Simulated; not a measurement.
Below: the vibrational modes at Γ of GaC (hypothetical), space group P4/mmm.

Method: DFT PBEsol, scalar-relativistic, plane waves, PAW. Settings: cutoff 420 eV, 16×16×16 k-mesh, Methfessel-Paxton occupations, smearing width 0.15 eV, 4×4×4 q-mesh. The program's warnings: symmetry narrowed by fft grid and vibrations at or below zero. In a metal soft modes also hang on the k-mesh and the smearing, which were not converged here.

No LO-TO term. Modes at Γ, with each element's share of the kinetic energy:

```tsv
mode	frequency (cm⁻¹)	symmetry	Ga %	C %
1	0.0	-	85	15
2	0.0	-	85	15
3	0.0	-	85	15
4	207.3	A2u	15	85
5	450.3	Eu	15	85
6	450.3	Eu	15	85
```

Displacements in mode 4 (207.3 cm⁻¹), the largest set to 1:
```
Ga1  0.00  0.00 -0.17
C2   0.00  0.00  1.00
```

Displacements in mode 6 (450.3 cm⁻¹), the largest set to 1:
```
Ga1 -0.17  0.00  0.00
C2   1.00  0.00  0.00
```

**Question.** Read off the main features.

The highest mode in this list at Γ, 450.3 cm⁻¹, is mostly motion of C (85 % of the kinetic energy). 2 atoms give 6 modes, of which three are translations at zero and 3 are optical. In the optical mode the centre of mass rests, so C takes the share M(Ga)/(M(C) + M(Ga)) = 85 % of the kinetic energy.

Measured cost of this study's runs, whether or not they are used above (PBEsol, GaC, 2 atoms, cutoff 420 eV), all on 4 threads of Intel Xeon Platinum 8488C (Sapphire Rapids), shared host:

| run | k-mesh | q-mesh | wall time |
| --- | --- | --- | --- |
| SCF | 6×6×6 | – | 0.49 s |
| cell relaxation | 6×6×8 | – | 2.4 s |
| cell relaxation | 14×14×16 | – | 12 s |
| cell relaxation | 16×16×16 | – | 11 s |
| DFPT phonons | 16×16×16 | 4×4×4 | 13 min |

[Logs are printed without paths, hosts, clocks, repeated set-up lines and the standing remarks that a program may print on its own settings, such as how far it seeks lower states.]

[Hosts, paths, dates, database ids (printed as entryN), source tags and the programs' standing remarks are cut or masked in the printed files.]

[A step with changed settings may run another functional than the one named; its input shows which.]
